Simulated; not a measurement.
# Phonon-limited resistivity of Mg-Sc stack of (100) layers

Question: is the lattice of Mg-Sc stack of (100) layers stable, and if so, what are its coupling constant and resistivity?

Method: DFT PBEsol, scalar-relativistic, plane waves, PAW; PAW set soft_1.

### 1. The structure

The cell holds 2 atoms: 1 Mg and 1 Sc. Cell: a = 3.283 Å, b = 3.283 Å, c = 13.322 Å, α = 90.0°, β = 90.0°, γ = 90.0°. Vacuum lies along c.

### 2. Rough relaxation

The start is far from rest, so a relaxation with loose thresholds does the first part.

Contents of input.yaml:

```yaml
crystal:
  lattice:
    - [3.28344, 0.0, 0.0]
    - [0.0, 3.28344, 0.0]
    - [0.0, 0.0, 13.32174]
  atoms:
    - { symbol: Mg, position: [0.0, 0.0, 0.41285886] }
    - { symbol: Sc, position: [0.5, 0.5, 0.58714114] }
  periodic: [true, true, false]
kpoints:
  mp_grid: { grid: [6, 6, 1] }
hamiltonian:
  xc: pbesol
  pseudopotentials: { kind: paw, paw: { folder: soft_1 }, xc_functional: pbe }
scf:
  occupations: { method: gaussian, width: 0.1 }
output:
  forces: true
  stress: true
  eigenvalues: true
relax:
  adjacent_minimum: "off"
  f_tol: 0.05
  max_steps: 80
  cell: { stress_2d_tol: 0.02 }
```

Started as:

```
> dft run input.yaml --threads 4 --pin off --max-ram 12288MiB --backend cpu --events-out ev --progress --plain --runs-dir out
```

Numbers of over 12 decimals in the logs are rounded to 6 here.

The program printed:

```text
Warning: crystal.periodic: the lattice vector that does not repeat stood 0.000° off the slab's normal, 13.322 Å along it as the deck builds it. The run solves the slab on a vector along the normal, 28.443 Å long, with every atom where it was (on the deck's vector they left 11.00 Å outside them, and the widest stretch free of ions among them is 2.32 Å). A fractional position that the run reports is one of the run's ce [...]
The last accepted step is kept in <dir> (removed where the run ends without a failure and the disk answers)
crystal.periodic: the lattice vector that does not repeat stood 0.000° off the slab's normal, 13.322 Å along it as the deck builds it. The run solves the slab on a vector along the normal, 28.443 Å long, with every atom where it was (on the deck's vector they left 11.00 Å outside them, and the widest stretch free of ions among them is 2.32 Å). A fractional position that the run reports is one of the run's cell, which [...]
Engine: dft, aarch64-unknown-linux-gnu
Pseudopotentials: kind: paw
Pseudopotential: Mg, paw, valence charge 10, recommended cutoff 420 eV (normal), soft_1/Mg.paw
Pseudopotential: Sc, paw, valence charge 11, recommended cutoff 420 eV (normal), soft_1/Sc.paw
Functional definition: PBEsol
  exchange = pbesol_x
  correlation = pbesol_c
Crystal: 2 atoms, lattice volume = 306.649 Å³
Basis set: ecut = 420 eV, 6055 PW (Γ), exchange–correlation on 48×48×384 points (8 copies of the dense FFT grid, shifted against one another)
Bands: 15, of which v1, the nominal top of the filled ones, is band 11 counted from 1 (10 counted from 0)
Symmetry: 8 space group operations
Space group: P4mm (ITA 99), of the structure as read, at distance tolerance 6.7e-5 Å
k-points: 10 of 36
Non-local potential: Mg, projectors of the file, l = 0: 3, l = 1: 2, l = 2: 1
Non-local potential: Sc, projectors of the file, l = 0: 3, l = 1: 2, l = 2: 3, l = 3: 1
PAW form: soft (Blöchl's): semilocal exchange-correlation on the pseudo side does not see the compensation charge
PAW frozen core: Mg, regenerated for the run's functional, and the local potential with it (the file was generated under x = pbe(κ = 0.804, μ = 0.219515), c = pbe(β = 0.066725))
PAW frozen core: Sc, regenerated for the run's functional, and the local potential with it (the file was generated under x = pbe(κ = 0.804, μ = 0.219515), c = pbe(β = 0.066725))
PAW one-centre angular grid: Mg, 110 points (default); XC on 64 Gauss nodes
PAW one-centre angular grid: Sc, 590 points (default); XC on 64 Gauss nodes
Initial density: superposition of atomic densities (neutral atoms: chi_scale 0, normalization atom)
Initial wavefunctions: pseudopotential atomic-orbital guess
Functional: x = pbesol(κ = 0.804, μ = 0.123457), c = pbesol(β = 0.046)
SCF iter   1: F=—  HF=-4022.691654 eV  |F-HF|=—  |Δ(HF+E_count)|=         —  Δρ=1.35e-2  dr2=4.16e0  ethr=3.10e-3  ⟨swp⟩=10.1  Hψ=1101  notcnv=0
preconditioner: auto → LDOS  [metal: Δε(μ)=0.077 eV  Ē_g=3.036 eV  σ=0.100 eV  W_gap=0.40  n_scr=14 (ndim 8)  ℏωp=4.7 eV  f_vac=0.730  D(μ)=4.54/eV (n_scr^D=14)  β→1.0]
SCF iter   2: F=—  HF=-4021.850846 eV  |F-HF|=—  |Δ(HF+E_count)|=   8.41e-1  Δρ=1.09e-2  dr2=1.62e0  ethr=3.10e-3  ⟨swp⟩=3.2  Hψ=398  notcnv=0
SCF iter   3: F=—  HF=-4021.860549 eV  |F-HF|=—  |Δ(HF+E_count)|=   9.70e-3  Δρ=3.40e-3  dr2=1.87e-1  ethr=3.10e-3  ⟨swp⟩=3.0  Hψ=280  notcnv=0
SCF iter   4: F=—  HF=-4021.841825 eV  |F-HF|=—  |Δ(HF+E_count)|=   1.87e-2  Δρ=1.47e-3  dr2=1.63e-2  ethr=8.91e-4  ⟨swp⟩=2.5  Hψ=232  notcnv=0
SCF iter   5: F=—  HF=-4021.842069 eV  |F-HF|=—  |Δ(HF+E_count)|=   2.44e-4  Δρ=7.34e-4  dr2=7.28e-3  ethr=7.76e-5  ⟨swp⟩=2.3  Hψ=225  notcnv=0
SCF iter   6: F=—  HF=-4021.841810 eV  |F-HF|=—  |Δ(HF+E_count)|=   2.59e-4  Δρ=4.57e-4  dr2=2.20e-3  ethr=3.47e-5  ⟨swp⟩=1.6  Hψ=167  notcnv=0
SCF iter   7: F=—  HF=-4021.841639 eV  |F-HF|=—  |Δ(HF+E_count)|=   1.71e-4  Δρ=1.46e-4  dr2=2.92e-4  ethr=1.05e-5  ⟨swp⟩=1.9  Hψ=182  notcnv=0
SCF iter   8: F=—  HF=-4021.841604 eV  |F-HF|=—  |Δ(HF+E_count)|=   3.51e-5  Δρ=3.60e-5  dr2=9.56e-6  ethr=1.39e-6  ⟨swp⟩=1.9  Hψ=198  notcnv=0
SCF iter   9: F=—  HF=-4021.841625 eV  |F-HF|=—  |Δ(HF+E_count)|=   2.06e-5  Δρ=1.80e-5  dr2=1.28e-6  ethr=4.55e-8  ⟨swp⟩=2.3  Hψ=222  notcnv=0
SCF iter  10: F=—  HF=-4021.841626 eV  |F-HF|=—  |Δ(HF+E_count)|=   1.46e-6  Δρ=5.39e-6  dr2=1.87e-7  ethr=6.11e-9  ⟨swp⟩=2.1  Hψ=185  notcnv=0
SCF iter  11: F=-4021.841627 eV  HF=-4021.841627 eV  |F-HF|=1.02e-7  |Δ(HF+E_count)|=   3.96e-7  Δρ=2.34e-6  dr2=2.10e-8  ethr=4.76e-10  ⟨swp⟩=7.7  Hψ=742  notcnv=0
SCF 1 converged in 11 iterations: F = -4021.841627 eV  dr2 = 2.10e-8
  greatest PAW one-centre occupation: 1.000 electrons in one spin orbital (limit 2), on the Mg atom at site 0 (counted from 0), in its partial waves of l = 0
relax step   1: F+E_penalty+E_count = -4021.84162689 eV  Δ(F+E_penalty+E_count) = +0.000e0 eV  max|allowed force component| = 6.460e-1 eV/Å  Δτ_max = 0.0000 Å  P = -2.959 N/m  Ω = 306.649 Å³  fix = [c, alpha, beta]  reactions: c -0.000 N/m  (11 SCF iters, dr2 threshold 1.00e-7 eV, accepted)
Crystal: 2 atoms, lattice volume = 294.107 Å³
Basis set: ecut = 420 eV, 5759 PW (Γ), exchange–correlation on 48×48×384 points (8 copies of the dense FFT grid, shifted against one another)
Initial density: handed on by an earlier stage of this run
Initial wavefunctions: those handed on with the density
iter 1 solved again at ethr=2.01e-3 eV; its pass at ethr=3.10e-3 eV (dr2=4.22e-1 eV) is discarded
SCF iter   1: F=—  HF=-4022.064434 eV  |F-HF|=—  |Δ(HF+E_count)|=         —  Δρ=4.79e-3  dr2=4.28e-1  ethr=2.01e-3  ⟨swp⟩=1.7  Hψ=1191  notcnv=0
preconditioner: auto → LDOS  [insulator: Δε(μ)=0.144 eV  Ē_g=3.112 eV  σ=0.100 eV  W_gap=0.68  n_scr=14 (ndim 8)  ℏωp=4.8 eV  f_vac=0.750  D(μ)=2.63/eV (n_scr^D=10)  ε∞_Penn≈3.4  β→1.0]
SCF iter   2: F=—  HF=-4022.045705 eV  |F-HF|=—  |Δ(HF+E_count)|=   1.87e-2  Δρ=4.81e-3  dr2=7.88e-1  ethr=2.01e-3  ⟨swp⟩=2.9  Hψ=254  notcnv=0
SCF iter   3: F=—  HF=-4022.002461 eV  |F-HF|=—  |Δ(HF+E_count)|=   4.32e-2  Δρ=1.14e-3  dr2=1.55e-2  ethr=2.01e-3  ⟨swp⟩=2.1  Hψ=246  notcnv=0
SCF iter   4: F=—  HF=-4022.001143 eV  |F-HF|=—  |Δ(HF+E_count)|=   1.32e-3  Δρ=4.64e-4  dr2=1.39e-3  ethr=7.40e-5  ⟨swp⟩=2.1  Hψ=216  notcnv=0
SCF iter   5: F=—  HF=-4022.001174 eV  |F-HF|=—  |Δ(HF+E_count)|=   3.12e-5  Δρ=2.33e-4  dr2=9.99e-4  ethr=6.62e-6  ⟨swp⟩=2.1  Hψ=208  notcnv=0
SCF iter   6: F=—  HF=-4022.001129 eV  |F-HF|=—  |Δ(HF+E_count)|=   4.47e-5  Δρ=1.05e-4  dr2=2.32e-4  ethr=4.75e-6  ⟨swp⟩=1.0  Hψ=150  notcnv=0
[...]
Crystal: 2 atoms, lattice volume = 284.930 Å³
Basis set: ecut = 420 eV, 5623 PW (Γ), exchange–correlation on 48×48×384 points (8 copies of the dense FFT grid, shifted against one another)
iter 1 solved again at ethr=1.01e-4 eV; its pass at ethr=3.10e-3 eV (dr2=2.12e-2 eV) is discarded
SCF iter   1: F=—  HF=-4022.020047 eV  |F-HF|=—  |Δ(HF+E_count)|=         —  Δρ=7.92e-4  dr2=2.11e-2  ethr=1.01e-4  ⟨swp⟩=2.0  Hψ=1089  notcnv=0
preconditioner: auto → LDOS  [metal: Δε(μ)=0.055 eV  Ē_g=3.059 eV  σ=0.100 eV  W_gap=0.30  n_scr=14 (ndim 8)  ℏωp=4.9 eV  f_vac=0.749  D(μ)=5.70/eV (n_scr^D=16)  β→1.0]
SCF iter   2: F=—  HF=-4022.017860 eV  |F-HF|=—  |Δ(HF+E_count)|=   2.19e-3  Δρ=3.78e-4  dr2=5.19e-4  ethr=1.01e-4  ⟨swp⟩=1.9  Hψ=179  notcnv=0
SCF iter   3: F=—  HF=-4022.017983 eV  |F-HF|=—  |Δ(HF+E_count)|=   1.23e-4  Δρ=1.44e-4  dr2=3.87e-4  ethr=2.47e-6  ⟨swp⟩=3.2  Hψ=264  notcnv=0
SCF iter   4: F=—  HF=-4022.017990 eV  |F-HF|=—  |Δ(HF+E_count)|=   7.27e-6  Δρ=5.48e-5  dr2=1.37e-5  ethr=1.84e-6  ⟨swp⟩=1.2  Hψ=152  notcnv=0
SCF iter   5: F=—  HF=-4022.018017 eV  |F-HF|=—  |Δ(HF+E_count)|=   2.67e-5  Δρ=2.17e-5  dr2=1.86e-6  ethr=6.52e-8  ⟨swp⟩=2.9  Hψ=222  notcnv=0
SCF iter   6: F=—  HF=-4022.018018 eV  |F-HF|=—  |Δ(HF+E_count)|=   8.02e-7  Δρ=1.07e-5  dr2=8.59e-7  ethr=8.84e-9  ⟨swp⟩=2.5  Hψ=227  notcnv=0
SCF iter   7: F=-4022.018018 eV  HF=-4022.018018 eV  |F-HF|=2.12e-7  |Δ(HF+E_count)|=   5.65e-8  Δρ=4.61e-6  dr2=1.09e-7  ethr=9.52e-10  ⟨swp⟩=7.2  Hψ=810  notcnv=0
SCF 3 converged in 7 iterations: F = -4022.018018 eV  dr2 = 1.09e-7
relax step   3: F+E_penalty+E_count = -4022.01801782 eV  Δ(F+E_penalty+E_count) = -1.688e-2 eV  max|allowed force component| = 7.883e-2 eV/Å  Δτ_max = 0.0048 Å  P = -0.496 N/m  Ω = 284.930 Å³  energy of the carried Pulay correction = +8.134e-5 eV  fix = [c, alpha, beta]  reactions: c -0.000 N/m  (7 SCF iters, dr2 threshold 2.00e-7 eV, accepted)
[...]
relax step   4: F+E_penalty+E_count = -4022.02749376 eV  Δ(F+E_penalty+E_count) = -9.476e-3 eV  max|allowed force component| = 2.194e-3 eV/Å  Δτ_max = 0.0426 Å  P = +0.056 N/m  Ω = 272.523 Å³  energy of the carried Pulay correction = +1.305e-4 eV  fix = [c, alpha, beta]  reactions: c +0.000 N/m  (9 SCF iters, dr2 threshold 2.00e-7 eV, accepted)
[...]
relax step   5: F+E_penalty+E_count = -4022.02753852 eV  Δ(F+E_penalty+E_count) = -4.476e-5 eV  max|allowed force component| = 1.200e-3 eV/Å  Δτ_max = 0.0016 Å  P = -0.004 N/m  Ω = 273.397 Å³  energy of the carried Pulay correction = +1.270e-4 eV  fix = [c, alpha, beta]  reactions: c -0.000 N/m  (7 SCF iters, dr2 threshold 5.20e-9 eV, accepted)
Initial wavefunctions: pseudopotential atomic-orbital guess (no wavefunctions were taken with the density)
iter 1 solved again at ethr=1.20e-5 eV; its pass at ethr=3.10e-3 eV (dr2=2.51e-3 eV) is discarded
SCF iter   1: F=—  HF=-4022.027347 eV  |F-HF|=—  |Δ(HF+E_count)|=         —  Δρ=1.69e-5  dr2=1.40e-7  ethr=1.20e-5  ⟨swp⟩=4.7  Hψ=1503  notcnv=0
eigensolver tolerance schedule: the retry pair's looser diagonalisation over-reported the residual by 17981.33 of it (diagonalisation noise at an unbounded share of the residual, at the tolerance the schedule requests for it); recorded, not acted on — ethr = c·dr2/N_el stays at c = 1.0e-1
preconditioner: auto → LDOS  [metal: Δε(μ)=0.016 eV  Ē_g=3.144 eV  σ=0.100 eV  W_gap=0.09  n_scr=16 (ndim 8)  ℏωp=5.0 eV  f_vac=0.746  D(μ)=6.51/eV (n_scr^D=38)  β→1.0]
SCF iter   2: F=—  HF=-4022.027372 eV  |F-HF|=—  |Δ(HF+E_count)|=   2.55e-5  Δρ=6.31e-6  dr2=1.07e-7  ethr=6.65e-10  ⟨swp⟩=4.7  Hψ=405  notcnv=0
SCF iter   3: F=—  HF=-4022.027372 eV  |F-HF|=—  |Δ(HF+E_count)|=   2.73e-8  Δρ=2.03e-6  dr2=2.55e-8  ethr=5.12e-10  ⟨swp⟩=2.0  Hψ=214  notcnv=0
SCF iter   4: F=—  HF=-4022.027372 eV  |F-HF|=—  |Δ(HF+E_count)|=  1.93e-10  Δρ=8.31e-7  dr2=2.56e-9  ethr=1.22e-10  ⟨swp⟩=2.0  Hψ=192  notcnv=0
SCF iter   5: F=—  HF=-4022.027372 eV  |F-HF|=—  |Δ(HF+E_count)|=   8.70e-9  Δρ=4.31e-7  dr2=2.90e-9  ethr=1.22e-11  ⟨swp⟩=3.0  Hψ=293  notcnv=0
SCF iter   6: F=—  HF=-4022.027372 eV  |F-HF|=—  |Δ(HF+E_count)|=   4.95e-9  Δρ=1.05e-7  dr2=6.45e-11  ethr=1.22e-11  ⟨swp⟩=1.5  Hψ=155  notcnv=0
SCF iter   7: F=—  HF=-4022.027372 eV  |F-HF|=—  |Δ(HF+E_count)|=  4.37e-10  Δρ=3.23e-8  dr2=3.71e-12  ethr=1.00e-12  ⟨swp⟩=2.0  Hψ=185  notcnv=0
SCF iter   8: F=-4022.027372 eV  HF=-4022.027372 eV  |F-HF|=1.11e-10  |Δ(HF+E_count)|=  7.46e-11  Δρ=1.38e-8  dr2=1.14e-12  ethr=1.00e-12  ⟨swp⟩=10.2  Hψ=824  notcnv=0
SCF 6 converged in 8 iterations: F = -4022.027372 eV  dr2 = 1.14e-12
relax step   6: F+E_penalty+E_count = -4022.02737231 eV  Δ(F+E_penalty+E_count) = +1.662e-4 eV  max|allowed force component| = 1.176e-3 eV/Å  Δτ_max = 0.0000 Å  P = -0.003 N/m  Ω = 273.397 Å³  fix = [c, alpha, beta]  reactions: c -0.000 N/m  stress off target by 3.06e-3 N/m on what of the cell is left free  SCF on the basis re-selected at this cell (its energy is not comparable with the rows above)  (8 SCF iters)
basis re-selected at this cell: Δ(F+E_penalty+E_count) = +1.662e-4 eV, ΔP = +0.001 N/m vs the last step (what re-selecting the basis moved, of the pressure what is left beyond the Pulay correction that the steps carried, after the strain that the cell walked since its last selection, with what the two solves' SCF thresholds leave and, on support functions, any second-order correction that the steps lacked; it is no m [...]
SCF converged after 8 iterations
Free energy (F): -4022.027372 eV
Harris-Foulkes:  -4022.027372 eV  (|F-HF|=1.11e-10)
Internal energy: -4021.994800 eV  (E = F + TS)
E sigma→0 (E₀):  -4022.011086 eV
Entropy (-TS):   -0.032572 eV (-16.286 meV/atom)
Fermi energy:    -3.271449 eV
--- Per-component energies (eV) ---
  E_band       = -750.463530
  E_kinetic    = 275.467938
  E_local      = -26561.163250  (includes V_loc(G=0)·N_el)
  E_nonlocal   = 341.510156
  E_hartree    = 12772.992139
  E_xc         = -109.005903
  E_vxc        = -136.026870  (∫ρ·V_xc dr)
  E_paw        = -1257.600356  (= ΣΔE_a)
  E_vpaw       = -216.235580  (= ΣTr[D̂ρ^β])
  E_aug_tail   = -0.000107  (compensation charges beyond the density's cutoff)
  E_ewald      = 10515.616694
  E_core_change = 0.187888  (= ΣΔE_core)
  E_smearing   = -0.032572  (= −TS)
  E_closure    = 0.000000  (closes the sum)
  Σ components = -4022.027372   (vs F -4022.027372, Δ=0.00e0)
--- Forces (eV/Å), atoms counted from 1 ---
  atom   1  Mg    -0.00000000     0.00000000     0.00117543
  atom   2  Sc     0.00000000    -0.00000000    -0.00117564
  max |Σ_I F_I| component: 2.08e-7 eV/Å
--- 2D stress c σ (N/m, compression-positive) ---
       -0.003056       0.000000      -0.000000
        0.000000      -0.003056       0.000000
       -0.000000       0.000000      -0.000000
  P = ½ c Tr σ = -0.0031 N/m
--- Band table (eV; the first three rows and the last of 10) ---
  k-point 0: bands = [... 7 lower, -31.3780, -8.6025, -5.9519, -3.4339, -3.2661, -2.6935, -0.8133, -0.8133]
  k-point 1: bands = [... 7 lower, -31.3705, -8.1558, -5.4963, -3.2352, -3.1706, -2.4375, -1.0621, -0.7501]
  k-point 2: bands = [... 7 lower, -31.3554, -6.9102, -4.3752, -3.4754, -2.9309, -1.9515, -0.9665, -0.9146]
  k-point 9: bands = [... 7 lower, -31.6083, -4.6552, -3.2677, -3.2677, -1.8121, -0.5385, -0.5385, 0.9117]
--- Relaxed structure (5 steps of the walk, 5 accepted, 1 SCFs on fresh bases) ---
  F+E_penalty+E_count = -4022.02737231 eV   max|allowed force component| = 1.176e-3 eV/Å   (the final SCF, on the basis selected at the relaxed cell)
  cell:  # Å, volume = 273.3972 Å³
    - [3.100313, 0, 0]
    - [0, 3.100313, 0]
    - [0, 0, 28.443486]
  atoms:
    - { symbol: Mg, position: [5.311595481460364e-18, 0, 0.196522] }
    - { symbol: Sc, position: [0.500000, 0.500000, 0.271836] }
```

Wall time 9.9 s (4 threads of Arm Neoverse V1, shared host); peak memory 0.53 GiB.

The steps of the relaxation:

| step | energy less that of the first step (eV) | largest force component (eV/Å) | volume (Å³) |
| --- | --- | --- | --- |
| 1 | 0.0000 | 0.6460 | 306.65 |
| 2 | -0.1595 | 0.0057 | 294.11 |
| 3 | -0.1764 | 0.0788 | 284.93 |
| 4 | -0.1859 | 0.0022 | 272.52 |
| 5 | -0.1859 | 0.0012 | 273.40 |
| 6* | -0.1857 | 0.0012 | 273.40 |

Relaxation steps marked * repeat the geometry before them on a plane-wave basis chosen anew for their cell, so energy and pressure can jump there.

The run keeps the 8 symmetry operations that it works with, so distortions that break them were not tested.

| cell as run | before | after | change |
| --- | --- | --- | --- |
| a (Å) | 3.283 | 3.100 | -5.6 % |
| b (Å) | 3.283 | 3.100 | -5.6 % |

The atoms that moved most (Å, along periodic axes as changes of fractional coordinates times the final cell, across vacuum about the mean position):

| atom | dx | dy | dz | length |
| --- | --- | --- | --- | --- |
| Mg1 | 0.000 | 0.000 | 0.090 | 0.090 |
| Sc2 | 0.000 | 0.000 | -0.090 | 0.090 |

Final coordinates:

```
Mg Sc
1.0
     3.10031    0.00000    0.00000
     0.00000    3.10031    0.00000
     0.00000    0.00000   28.44349
Mg Sc
1 1
Direct
  0.00000 0.00000 0.19652
  0.50000 0.50000 0.27184
```

This step gave:

- metallic on mesh: yes
- gap on the k-mesh: 0 eV

The relaxation ends with a largest force component of 0.0012 eV/Å.

### 3. Relaxing cell and atoms

Lattice constant and positions set the bands and the force constants, so the cell is relaxed first.

input.yaml, the sections that differ from step 2:

```yaml
crystal:
  lattice:
    - [3.1003133442, 0.0, 0.0]
    - [0.0, 3.1003133442, 0.0]
    - [0.0, 0.0, 28.4434864415]
  atoms:
    - { symbol: Mg, position: [0.0, 0.0, 0.196521729] }
    - { symbol: Sc, position: [0.5, 0.5, 0.2718364671] }
  periodic: [true, true, false]
kpoints:
  mp_grid: { grid: [10, 10, 1] }
relax:
  adjacent_minimum: "off"
  f_tol: 0.005
  max_steps: 80
  cell: { stress_2d_tol: 0.02 }
# hamiltonian, scf, output: as in step 2
```

The program printed:

```text
[the first part of the log is left out]
  E_xc         = -109.004973
  E_vxc        = -136.025038  (∫ρ·V_xc dr)
  E_paw        = -1257.566709  (= ΣΔE_a)
  E_vpaw       = -216.178493  (= ΣTr[D̂ρ^β])
  E_aug_tail   = -0.000107  (compensation charges beyond the density's cutoff)
  E_ewald      = 10555.557402
  E_core_change = 0.187888  (= ΣΔE_core)
  E_smearing   = -0.022171  (= −TS)
  E_closure    = 0.000000  (closes the sum)
  Σ components = -4022.032962   (vs F -4022.032962, Δ=0.00e0)
--- Forces (eV/Å), atoms counted from 1 ---
[...]
--- 2D stress c σ (N/m, compression-positive) ---
        0.000271      -0.000000      -0.000000
       -0.000000       0.000271       0.000000
       -0.000000       0.000000       0.000000
  P = ½ c Tr σ = 0.0003 N/m
--- Band table (eV; the first three rows and the last of 21) ---
[...]
--- Relaxed structure (4 steps of the walk, 4 accepted, 1 SCFs on fresh bases) ---
[...]
cell:  # Å, volume = 272.0756 Å³
    - [3.092811, 0.0, 0]
    - [0.0, 3.092811, 0.0]
    - [0, 0.0, 28.4434864415]
  atoms:
    - { symbol: Mg, position: [0, 0.0, 0.196234] }
    - { symbol: Sc, position: [0.5, 0.5, 0.272124] }
```

Wall time 14 s (4 threads); peak memory 0.55 GiB.

Relaxation path:

| step | energy less that of the first step (eV) | largest force component (eV/Å) | volume (Å³) |
| --- | --- | --- | --- |
| 1 | 0.0000 | 0.0256 | 273.40 |
| 2 | -0.0002 | 0.0043 | 273.07 |
| 3 | -0.0002 | 0.0023 | 272.66 |
| 4 | -0.0002 | 0.0001 | 272.08 |
| 5 | -0.0002 | 0.0001 | 272.08 |

The log counts 1 steps on a newly chosen plane-wave basis, not all of them marked here; energy and pressure can jump at such steps.

| cell as run | before | after | change |
| --- | --- | --- | --- |
| a (Å) | 3.100 | 3.093 | -0.2 % |
| b (Å) | 3.100 | 3.093 | -0.2 % |

The relaxed structure:

```
Mg Sc
1.0
     3.09281    0.00000    0.00000
     0.00000    3.09281    0.00000
     0.00000    0.00000   28.44349
Mg Sc
1 1
Cartesian
  0.0000 0.0000 5.5816
  1.5464 1.5464 7.7402
```

### 4. Tight relaxation

Phonons are second derivatives about the minimum, so the remaining forces must be small: the thresholds are tightened.

input.yaml, the sections that differ from step 3:

```yaml
crystal:
  lattice:
    - [3.0928108967, 0.0, 0.0]
    - [0.0, 3.0928108967, 0.0]
    - [0.0, 0.0, 28.4434864415]
  atoms:
    - { symbol: Mg, position: [0.0, 0.0, 0.1962343003] }
    - { symbol: Sc, position: [0.5, 0.5, 0.2721238958] }
  periodic: [true, true, false]
scf:
  occupations: { method: methfessel_paxton, width: 0.2 }
relax:
  adjacent_minimum: "off"
  f_tol: 0.001
  max_steps: 60
  cell: { stress_2d_tol: 0.002 }
# kpoints, hamiltonian, output: as in step 3
```

The program printed:

```text
[the first part of the log is left out]
  E_xc         = -109.002357
  E_vxc        = -136.021539  (∫ρ·V_xc dr)
  E_paw        = -1257.556453  (= ΣΔE_a)
  E_vpaw       = -216.160648  (= ΣTr[D̂ρ^β])
  E_aug_tail   = -0.000107  (compensation charges beyond the density's cutoff)
  E_ewald      = 10567.404560
  E_core_change = 0.187888  (= ΣΔE_core)
  E_smearing   = -0.005019  (= −TS)
  E_closure    = -0.000000  (closes the sum)
  Σ components = -4022.023363   (vs F -4022.023363, Δ=0.00e0)
--- Forces (eV/Å), atoms counted from 1 ---
[...]
--- 2D stress c σ (N/m, compression-positive) ---
       -0.000185       0.000000       0.000000
        0.000000      -0.000185      -0.000000
        0.000000      -0.000000      -0.000000
  P = ½ c Tr σ = -0.0002 N/m
--- Band table (eV; the first three rows and the last of 21) ---
[...]
--- Relaxed structure (4 steps of the walk, 4 accepted, 1 SCFs on fresh bases) ---
[...]
cell:  # Å, volume = 271.7201 Å³
    - [3.090790, 0, 0]
    - [0, 3.090790, 0.0]
    - [0, 0.0, 28.4434864415]
  atoms:
    - { symbol: Mg, position: [0, 0, 0.196175] }
    - { symbol: Sc, position: [0.500000, 0.500000, 0.272183] }
```

Elapsed: 15 s, on 4 threads; peak memory 0.54 GiB; 56 s of CPU time.

Little changed from the start: no atom moved by 0.005 Å and no cell edge by 0.1 %.

(Continued in part 2 of 4.)

[Logs are printed without paths, hosts, clocks, repeated set-up lines and the standing remarks that a program may print on its own settings, such as how far it seeks lower states.]

[Hosts, paths, dates, database ids (printed as entryN), source tags and the programs' standing remarks are cut or masked in the printed files.]
